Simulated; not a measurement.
# SnS2 monolayer (1T): modes against uniaxial strain along the armchair direction, normal to a, with the width clamped, part 2 of 2

Wanted: the shifts of the zone-centre modes of SnS2 monolayer (1T) with strain.

DFT PBE, scalar-relativistic, plane waves, PAW; PAW set soft_1.

So far. Step 4 (Tight relaxation): The largest force component left is 0.13 meV/Å, within the tolerances set.

**5. Zone-centre response at rest**

Phonons follow from the second derivative of the energy, found here by linear response.

The modes at rest are the reference of the series.

input.yaml

```yaml
crystal:
  lattice:
    - [3.7014757281, 0.0, 0.0]
    - [-1.8507378641, 3.205572012, 0.0]
    - [0.0, 0.0, 29.504]
  atoms:
    - { symbol: Sn, position: [0.0, 0.0, 0.3389370933] }
    - { symbol: S, position: [0.3333333333, 0.6666666667, 0.3890449695] }
    - { symbol: S, position: [0.6666666667, 0.3333333333, 0.288829217] }
  periodic: [true, true, false]
kpoints:
  mp_grid: { grid: [9, 9, 1] }
hamiltonian:
  xc: pbe
  pseudopotentials: { kind: paw, paw: { folder: soft_1 } }
scf:
  occupations: { method: fixed }
output:
  eigenvalues: true
phonons:
  method: dfpt
```

Launch:

```console
$ dft run input.yaml --threads 4 --pin off --max-ram 16384MiB --backend cpu --events-out ev --progress --plain --runs-dir out
```

Numbers of over 12 decimals in the logs are rounded to 6 here.

What it wrote:

```text
Warning: crystal.symmetry: narrowed to the stabiliser of the run's FFT grids — unitary ops 12 → 6. A phonons.method: dfpt run fills in the rows of the dynamical matrix that it does not solve by its symmetry operations, which is exact only for operations that map its FFT grids onto themselves: filled in by any other, the frequencies could depend on the order in which like atoms are typed, or, by more than the grids' own error, on where the crystal sits among the grids' points. Excluded: 6 operations. The run can therefore solve more perturbations, solve them on more k-points, or both, and cost more. [rest of the remark cut]
[...]
Crystal: 3 atoms, lattice volume = 350.075 Å³
Basis set: ecut = 420 eV, 6831 PW (Γ), exchange–correlation on 50×50×400 points (8 copies of the dense FFT grid, shifted against one another)
Bands: 17, of which v1, the nominal top of the filled ones, is band 13 counted from 1 (12 counted from 0)
Symmetry: 12 space group operations
k-points: 25 of 81 (irreducible under 2 space group operations, time reversal used)
[...]
SCF iter   1: F=—  HF=-7830.082493 eV  |F-HF|=—  |Δ(HF+E_count)|=         —  Δρ=1.79e-2  dr2=1.81e0  ethr=3.10e-3  ⟨swp⟩=8.0  Hψ=2717  notcnv=0  defer=44
[...]
SCF iter  10: F=-7829.555467 eV  HF=-7829.555467 eV  |F-HF|=7.55e-11  |Δ(HF+E_count)|=  2.71e-10  Δρ=9.86e-8  dr2=2.88e-11  ethr=1.00e-12  ⟨swp⟩=25.1  Hψ=5573  notcnv=0
SCF 1 converged in 10 iterations: F = -7829.555467 eV  dr2 = 2.88e-11
[...]
DFPT response loops at Γ: preconditioner auto → none (the input reference at scf.mixing.eps_inf says where Resta's filter doesn't serve); β = 0.50; Broyden in place of MSR1
SCF converged after 10 iterations
Free energy (F): -7829.555467 eV
[...]
Internal energy: -7829.555467 eV  (E = F + TS)
E sigma→0 (E₀):  -7829.555467 eV
Fermi energy:    -6.836083 eV
[...]
--- Band table (eV; the first three rows and the last of 25) ---
  k-point 0: bands = [... 9 lower, -7.2983, -7.2983, -6.9301, -6.9301, -4.5153, -3.0338, -1.4261, -1.4261]
  k-point 1: bands = [... 9 lower, -7.6514, -7.5091, -7.4052, -6.8361, -4.0827, -2.4467, -1.5491, -1.1417]
  k-point 2: bands = [... 9 lower, -8.2689, -8.2175, -7.3813, -6.8610, -4.1419, -2.0155, -0.7622, -0.5818]
  k-point 24: bands = [... 9 lower, -9.7327, -8.6793, -7.7747, -7.0495, -4.1173, -1.1441, -0.4795, -0.1175]
--- Phonons (Γ-DFPT): 6 representative perturbations + reference, on 25 of 81 k-points (Σ response iterations 30) ---
  ASR residual: 2.035e-4 → 0.000e0 eV/Å²; symmetrization residual: 1.378e-5 eV/Å²
  The last average, over the group as it would stand without the narrowing to the FFT grids, took up to 1.251e-6 eV/Å² of the zone centre's force constants
  ASR residual per site (eV/Å²): 2.04e-4 1.25e-4 1.24e-4
  Γ frequencies (cm⁻¹): 0.00 0.00 0.00 187.20 187.20 193.95 193.95 294.95 343.07
  non-analytic LO–TO correction: not included (Born effective charges unavailable; polar crystals: no LO–TO splitting at Γ)
```

It took 28 s on 4 threads of Arm Neoverse V2, shared host; peak memory 0.97 GiB; 1.7 min of CPU time.

The column dr2 measures how far the density is from self-consistency, as an energy; F and HF (Harris–Foulkes) agree once it is small.

This step gave:

```yaml
sum_rule_residual_before_enforcement: 2.04e-4 eV/Å²
point_group: -3m
highest_optical_mode_at_the_zone_centre_no_lo_to_term: 343.1 cm⁻¹
lowest_optical_zone_centre_mode: 187.2 cm⁻¹
```

Without the LO-TO term. Patterns of degenerate modes are one choice out of their space. Modes at Γ, with each element's share of the kinetic energy:

```csv
mode,frequency (cm⁻¹),symmetry,Sn %,S %
1,0.0,acoustic,65,35
2,0.0,acoustic,65,35
3,0.0,acoustic,65,35
4,187.2,Eg,0,100
5,187.2,Eg,0,100
6,193.9,Eu,35,65
7,193.9,Eu,35,65
8,294.9,A1g,0,100
9,343.1,A2u,35,65
```

Displacements in mode 4 (187.2 cm⁻¹), the largest set to 1:
```
Sn1  0.00  0.00  0.00
S2   0.00 -1.00  0.00
S3   0.00  1.00  0.00
```

Displacements in mode 9 (343.1 cm⁻¹), the largest set to 1:
```
Sn1  0.00  0.00  0.54
S2   0.00  0.00 -1.00
S3   0.00  0.00 -1.00
```

Before it was imposed, the acoustic sum rule was missed by 2.0e-4 eV/Å². Small misses are needed for a sound result but don't prove that mesh and cutoff are converged. The lowest optical mode is real, 187 cm⁻¹.

**6. A member of the series: uniaxial strain of +5 % along the armchair direction, normal to a, with the width clamped**

The cell takes a uniaxial strain of +5 % along the armchair direction, normal to a, with the width clamped. The cell is held, and the atoms relax in it.

input.yaml, the sections that differ from step 5:

```yaml
crystal:
  lattice:
    - [3.7014757281, 0.0, 0.0]
    - [-1.8507378641, 3.3658506125, 0.0]
    - [0.0, 0.0, 29.504]
  atoms:
    - { symbol: Sn, position: [0.0, 0.0, 0.3389370933] }
    - { symbol: S, position: [0.3341573058, 0.6683146115, 0.3881851794] }
    - { symbol: S, position: [0.6658426942, 0.3316853885, 0.2896890072] }
  periodic: [true, true, false]
output:
  forces: true
  stress: true
  eigenvalues: true
relax:
  adjacent_minimum: "off"
  f_tol: 0.001
  max_steps: 60
# kpoints, hamiltonian, scf: as in step 5
# phonons: removed
```

What it wrote:

```text
[...]
--- Relaxed structure (5 steps of the walk, 4 accepted, 0 SCFs on fresh bases) ---
  F+E_penalty+E_count = -7829.49828495 eV   max|allowed force component| = 2.586e-4 eV/Å
  cell:  # Å, volume = 367.5790 Å³
    - [3.7014757281, 2.7492796225012774e-11, 0.0]
    - [-1.850737864075, 3.365851, 0.0]
    - [0.0, 0.0, 29.504]
  atoms:
    - { symbol: Sn, position: [0, 0, 0.338937] }
    - { symbol: S, position: [0.334697, 0.669393, 0.387973] }
    - { symbol: S, position: [0.665303, 0.330607, 0.289901] }
[key lines of the parts left out:]
SCF converged after 2 iterations
Free energy (F): -7829.498285 eV
Fermi energy:    -6.874009 eV
P = ½ c Tr σ = -1.7904 N/m
```

It took 10 s on 4 threads; peak memory 0.65 GiB.

Step by step:

```csv
step,energy less that of the first step (eV),largest force component (eV/Å)
1,0.0000,0.0588
2,0.0004,0.0859
3,-0.0004,0.0057
4,-0.0004,0.0003
5,-0.0004,0.0003
```

Relaxation step 2 was tried and not accepted.

Forces are held to the 4 operations that the run works with; a distortion that breaks them can't arise in this run.

The relaxed structure:

```cif
data_structure
_symmetry_space_group_name_H-M 'P 1'
_symmetry_Int_Tables_number 1
_cell_length_a 3.7015
_cell_length_b 3.8411
_cell_length_c 29.5040
_cell_angle_alpha 90.000
_cell_angle_beta 90.000
_cell_angle_gamma 118.805
_cell_volume 367.58
loop_
_atom_site_label
_atom_site_type_symbol
_atom_site_fract_x
_atom_site_fract_y
_atom_site_fract_z
_atom_site_occupancy
Sn1 Sn 0.00000 0.00000 0.33894 1
S2 S 0.33470 0.66939 0.38797 1
S3 S 0.66530 0.33061 0.28990 1
```

Numbers from this step:

```yaml
gap_on_the_k_mesh: 1.471 eV
area_per_atom: 4.153 Å²
```

The largest force component left is 0.26 meV/Å.

**7. Zone-centre modes of the member: uniaxial strain of +5 % along the armchair direction, normal to a, with the width clamped**

The zone-centre modes follow for uniaxial strain of +5 % along the armchair direction, normal to a, with the width clamped.

input.yaml, the sections that differ from step 6:

```yaml
crystal:
  lattice:
    - [3.7014757281, 0.0, 0.0]
    - [-1.8507378641, 3.3658506125, 0.0]
    - [0.0, 0.0, 29.504]
  atoms:
    - { symbol: Sn, position: [0.0, 0.0, 0.3389370933] }
    - { symbol: S, position: [0.3346967352, 0.6693934705, 0.3879728916] }
    - { symbol: S, position: [0.6653032648, 0.3306065295, 0.289901295] }
  periodic: [true, true, false]
output:
  eigenvalues: true
phonons:
  method: dfpt
# kpoints, hamiltonian, scf: as in step 6
# relax: removed
```

What it wrote:

```text
[...]
Crystal: 3 atoms, lattice volume = 367.579 Å³
Basis set: ecut = 420 eV, 7223 PW (Γ), exchange–correlation on 54×54×400 points (8 copies of the dense FFT grid, shifted against one another)
Bands: 17, of which v1, the nominal top of the filled ones, is band 13 counted from 1 (12 counted from 0)
Symmetry: 4 space group operations
k-points: 25 of 81 (irreducible under 2 space group operations, time reversal used)
[...]
SCF iter   1: F=—  HF=-7830.051090 eV  |F-HF|=—  |Δ(HF+E_count)|=         —  Δρ=1.76e-2  dr2=1.91e0  ethr=3.10e-3  ⟨swp⟩=7.6  Hψ=2650  notcnv=0  defer=48
[...]
SCF iter  11: F=-7829.498285 eV  HF=-7829.498285 eV  |F-HF|=2.36e-11  |Δ(HF+E_count)|=  4.55e-12  Δρ=5.01e-8  dr2=7.94e-12  ethr=1.00e-12  ⟨swp⟩=25.2  Hψ=5245  notcnv=0
SCF 1 converged in 11 iterations: F = -7829.498285 eV  dr2 = 7.94e-12
[...]
SCF converged after 11 iterations
Free energy (F): -7829.498285 eV
[...]
Internal energy: -7829.498285 eV  (E = F + TS)
E sigma→0 (E₀):  -7829.498285 eV
Fermi energy:    -6.874016 eV
[...]
--- Band table (eV; the first three rows and the last of 25) ---
  k-point 0: bands = [... 9 lower, -7.4245, -7.2833, -7.2481, -7.0174, -4.9161, -3.4433, -1.8827, -1.4440]
  k-point 1: bands = [... 9 lower, -7.7230, -7.5914, -7.3013, -6.9100, -4.4837, -2.7339, -2.0247, -1.1965]
  k-point 2: bands = [... 9 lower, -8.3017, -8.2054, -7.2306, -6.8740, -4.3556, -2.1033, -1.2199, -0.6545]
  k-point 24: bands = [... 9 lower, -9.7268, -8.5441, -7.6703, -7.0436, -4.4881, -1.4925, -0.5938, -0.4343]
[...]
ASR residual: 1.229e-4 → 0.000e0 eV/Å²; symmetrization residual: 9.103e-6 eV/Å²
[...]
ASR residual per site (eV/Å²): 1.23e-4 2.50e-5 2.38e-5
  Γ frequencies (cm⁻¹): 0.00 0.00 0.00 161.95 181.53 189.09 198.92 280.04 327.30
[...]
```

The job ended after 36 s (4 threads; peak memory 1 GiB; 2.2 min of CPU time).

This step gave:

```
sum-rule residual before enforcement                    : 1.23e-4 eV/Å²
point group                                             : 2/m
highest optical mode at the zone centre (no LO-TO term) : 327.3 cm⁻¹
lowest optical zone-centre mode                         : 161.9 cm⁻¹
```

Without the LO-TO term. Patterns of degenerate modes are one choice out of their space. The modes at Γ (shares of kinetic energy by element, %):

```csv
mode,frequency (cm⁻¹),symmetry,Sn %,S %
1,0.0,acoustic,65,35
2,0.0,acoustic,65,35
3,0.0,acoustic,65,35
4,161.9,Bu,35,65
5,181.5,Ag,0,100
6,189.1,Bg,0,100
7,198.9,Au,35,65
8,280.0,Ag,0,100
9,327.3,Bu,35,65
```

The lowest optical mode is real, 162 cm⁻¹, and the highest lies at 327.3 cm⁻¹.

Between step 5 and this run (strain 5 %) the value for the highest optical mode at the zone centre (no LO-TO term) moves from 343 cm⁻¹ to 327 cm⁻¹ (-5 %).

**8. A member of the series: uniaxial strain of -3 % along the armchair direction, normal to a, with the width clamped**

The cell takes a uniaxial strain of -3 % along the armchair direction, normal to a, with the width clamped. The cell is held, and the atoms relax in it.

input.yaml, the sections that differ from step 7:

```yaml
crystal:
  lattice:
    - [3.7014757281, 0.0, 0.0]
    - [-1.8507378641, 3.1094048517, 0.0]
    - [0.0, 0.0, 29.504]
  atoms:
    - { symbol: Sn, position: [0.0, 0.0, 0.3389370933] }
    - { symbol: S, position: [0.3337066172, 0.6674132343, 0.3894778831] }
    - { symbol: S, position: [0.6662933828, 0.3325867657, 0.2883963035] }
  periodic: [true, true, false]
output:
  forces: true
  stress: true
  eigenvalues: true
relax:
  adjacent_minimum: "off"
  f_tol: 0.001
  max_steps: 60
# kpoints, hamiltonian, scf: as in step 7
# phonons: removed
```

What it wrote:

```text
[...]
Crystal: 3 atoms, lattice volume = 339.573 Å³
Basis set: ecut = 420 eV, 6579 PW (Γ), exchange–correlation on 50×50×400 points (8 copies of the dense FFT grid, shifted against one another)
Bands: 17, of which v1, the nominal top of the filled ones, is band 13 counted from 1 (12 counted from 0)
Symmetry: 4 space group operations
[...]
--- Relaxed structure (5 steps of the walk, 4 accepted, 0 SCFs on fresh bases) ---
  F+E_penalty+E_count = -7829.53094307 eV   max|allowed force component| = 1.487e-5 eV/Å
  cell:  # Å, volume = 339.5729 Å³
    - [3.7014757281, 2.976024333489559e-11, 0.0]
    - [-1.850737864075, 3.109405, 0.0]
    - [0.0, 0.0, 29.504]
  atoms:
    - { symbol: Sn, position: [0.0, 0.0, 0.3389370933] }
    - { symbol: S, position: [0.334092, 0.668184, 0.389694] }
    - { symbol: S, position: [0.665908, 0.331816, 0.288180] }
[key lines of the parts left out:]
SCF converged after 5 iterations
Free energy (F): -7829.530943 eV
Fermi energy:    -6.672663 eV
P = ½ c Tr σ = 1.4265 N/m
```

Elapsed: 10 s, on 4 threads; peak memory 0.62 GiB.

The steps of the relaxation:

```csv
step,energy less that of the first step (eV),largest force component (eV/Å)
1,0.0000,0.0702
2,0.0002,0.0830
3,-0.0005,0.0049
4,-0.0005,0.0010
5,-0.0005,0.0000
```

Relaxation step 2 was tried and not accepted.

The run keeps the 4 symmetry operations that it works with, so distortions that break them were not tested.

The relaxed structure:

```xyz
3
Lattice="3.7015 0.0000 0.0000 -1.8507 3.1094 0.0000 0.0000 0.0000 29.5040" Properties=species:S:1:pos:R:3
Sn    0.0000    0.0000   10.0000
S     0.0000    2.0777   11.4975
S     1.8507    1.0317    8.5025
```

Numbers from this step:

- gap on the k-mesh: 1.417 eV
- area per atom: 3.836 Å²

The largest force component left is 0.015 meV/Å.

**9. Zone-centre modes of the member: uniaxial strain of -3 % along the armchair direction, normal to a, with the width clamped**

The zone-centre modes follow for uniaxial strain of -3 % along the armchair direction, normal to a, with the width clamped.

input.yaml, the sections that differ from step 8:

```yaml
crystal:
  lattice:
    - [3.7014757281, 0.0, 0.0]
    - [-1.8507378641, 3.1094048517, 0.0]
    - [0.0, 0.0, 29.504]
  atoms:
    - { symbol: Sn, position: [0.0, 0.0, 0.3389370933] }
    - { symbol: S, position: [0.3340922109, 0.6681844219, 0.3896942428] }
    - { symbol: S, position: [0.6659077891, 0.3318155781, 0.2881799438] }
  periodic: [true, true, false]
output:
  eigenvalues: true
phonons:
  method: dfpt
# kpoints, hamiltonian, scf: as in step 8
# relax: removed
```

What it wrote:

```text
[...]
Crystal: 3 atoms, lattice volume = 339.573 Å³
Basis set: ecut = 420 eV, 6579 PW (Γ), exchange–correlation on 50×50×400 points (8 copies of the dense FFT grid, shifted against one another)
Bands: 17, of which v1, the nominal top of the filled ones, is band 13 counted from 1 (12 counted from 0)
Symmetry: 4 space group operations
[...]
k-point 2: bands = [... 9 lower, -8.2308, -8.2206, -7.4678, -6.8529, -4.0173, -1.9655, -0.5398, -0.5143]
  k-point 24: bands = [... 9 lower, -9.7283, -8.7409, -7.8234, -7.0437, -3.8946, -1.1086, -0.4022, 0.2231]
[...]
ASR residual: 4.186e-4 → 0.000e0 eV/Å²; symmetrization residual: 8.053e-6 eV/Å²
[...]
ASR residual per site (eV/Å²): 4.19e-4 6.03e-5 5.78e-5
  Γ frequencies (cm⁻¹): 0.00 0.00 0.00 186.01 191.43 192.36 207.31 303.75 353.98
[...]
[key lines of the parts left out:]
SCF converged after 11 iterations
Free energy (F): -7829.530943 eV
Fermi energy:    -6.672664 eV
```

It took 35 s on 4 threads; peak memory 0.96 GiB; 2.2 min of CPU time.

This step gave:

```
sum-rule residual before enforcement                    : 4.19e-4 eV/Å²
highest optical mode at the zone centre (no LO-TO term) : 354.0 cm⁻¹
lowest optical zone-centre mode                         : 186.0 cm⁻¹
```

Without the LO-TO term. Patterns of degenerate modes are one choice out of their space. The modes at Γ (shares of kinetic energy by element, %):

```csv
mode,frequency (cm⁻¹),symmetry,Sn %,S %
1,0.0,acoustic,65,35
2,0.0,acoustic,65,35
3,0.0,acoustic,65,35
4,186.0,Bg,0,100
5,191.4,Ag,0,100
6,192.4,Au,35,65
7,207.3,Bu,35,65
8,303.8,Ag,0,100
9,354.0,Bu,35,65
```

The lowest optical mode is real, 186 cm⁻¹, and the highest lies at 354.0 cm⁻¹.

Between step 5 and this run (strain -3 %) the value for the highest optical mode at the zone centre (no LO-TO term) moves from 343 cm⁻¹ to 354 cm⁻¹ (+3 %).

**10. All members side by side**

The members are set side by side, also those not shown above.

Energies are extrapolated to zero smearing, and E0 is that at rest; the cell is clamped and the atoms are relaxed. State of the crystal along the series:

```csv
strain (%),E - E0 (meV/atom),gap on mesh (eV)
-3,8.175,1.417
-2,3.56,1.494
-1,0.871,1.567
0,0,1.637
1,0.8393,1.606
2,3.278,1.575
3,7.204,1.537
4,12.5,1.502
5,19.06,1.471
```

Optical modes are counted from below at rest and tracked from member to member by their patterns, and modes that stay within 0.3 cm⁻¹ of each other stand once; labels, where given, are those at rest, then, where named, those of the strained cell; the cell is clamped and the atoms are relaxed. Optical modes along the series:

```csv
strain (%),optical mode 1 Eg to Ag single part (cm⁻¹),optical mode 2 Eg to Bg single part (cm⁻¹),optical mode 3 Eu to Bu single part (cm⁻¹),optical mode 4 Eu to Au single part (cm⁻¹),optical mode 5 A1g to Ag (cm⁻¹),optical mode 6 A2u to Bu (cm⁻¹)
-3,191.4,186,207.3,192.4,303.7,354
-2,190,186.4,203.3,192.8,300.9,350.3
-1,188.6,186.8,198.9,193.3,297.9,346.6
0,187.2,187.2,193.9,193.9,294.9,343.1
1,185.9,187.6,188.6,194.7,292,339.6
2,184.7,188,182.6,195.6,288.9,336.3
3,183.5,188.4,176.2,196.6,285.9,333.2
4,182.5,188.8,169.4,197.7,283,330.1
5,181.5,189.1,161.9,198.9,280,327.3
```

Value and slope at zero strain of a cubic (a lower polynomial where under five rows exist) through the rows within 2 % of rest. Slopes at rest:

```csv
mode,frequency (cm⁻¹),shift per percent of strain (cm⁻¹)
optical mode 1 Eg to Ag single part,187.2,-1.33
optical mode 2 Eg to Bg single part,187.2,0.42
optical mode 3 Eu to Bu single part,194,-5.14
optical mode 4 Eu to Au single part,193.9,0.71
optical mode 5 A1g to Ag,295,-2.98
optical mode 6 A2u to Bu,343.1,-3.49
```

**11. Results**

| Quantity | Value |
| --- | --- |
| members | 9 |
| highest optical mode at the zone centre (no LO-TO term), at rest | 343.1 cm⁻¹ |
| optical mode 3 Eu to Bu single part, shift per percent | -5.14 cm⁻¹ |
| optical mode 4 Eu to Au single part, shift per percent | 0.71 cm⁻¹ |
| optical mode 5 A1g to Ag, shift per percent | -2.98 cm⁻¹ |
| optical mode 6 A2u to Bu, shift per percent | -3.49 cm⁻¹ |

**Reading.** The strain lowers the symmetry: the level at 193.9 cm⁻¹ splits, into 161.9 and 198.9 cm⁻¹ at +5 %. The fastest shift in the table of slopes is -5.1 cm⁻¹ for each percent (optical mode 3 Eu to Bu single part). The width is clamped, so the contraction across the strain that a free sheet shows is left out. These are harmonic frequencies at zero temperature: anharmonic shifts, linewidths and thermal expansion are left out. Spin-orbit coupling is left out, which can matter for the heavy elements here. The starting cell was built on a prototype and not taken from a measurement. Only the zone centre was solved, so an instability at another wavevector cannot show here. In a sheet the LO-TO splitting vanishes at the zone centre, so no such term is missing here.

[Logs are printed without paths, hosts, clocks, repeated set-up lines and the standing remarks that a program may print on its own settings, such as how far it seeks lower states.]

[Hosts, paths, dates, database ids (printed as entryN), source tags and the programs' standing remarks are cut or masked in the printed files.]
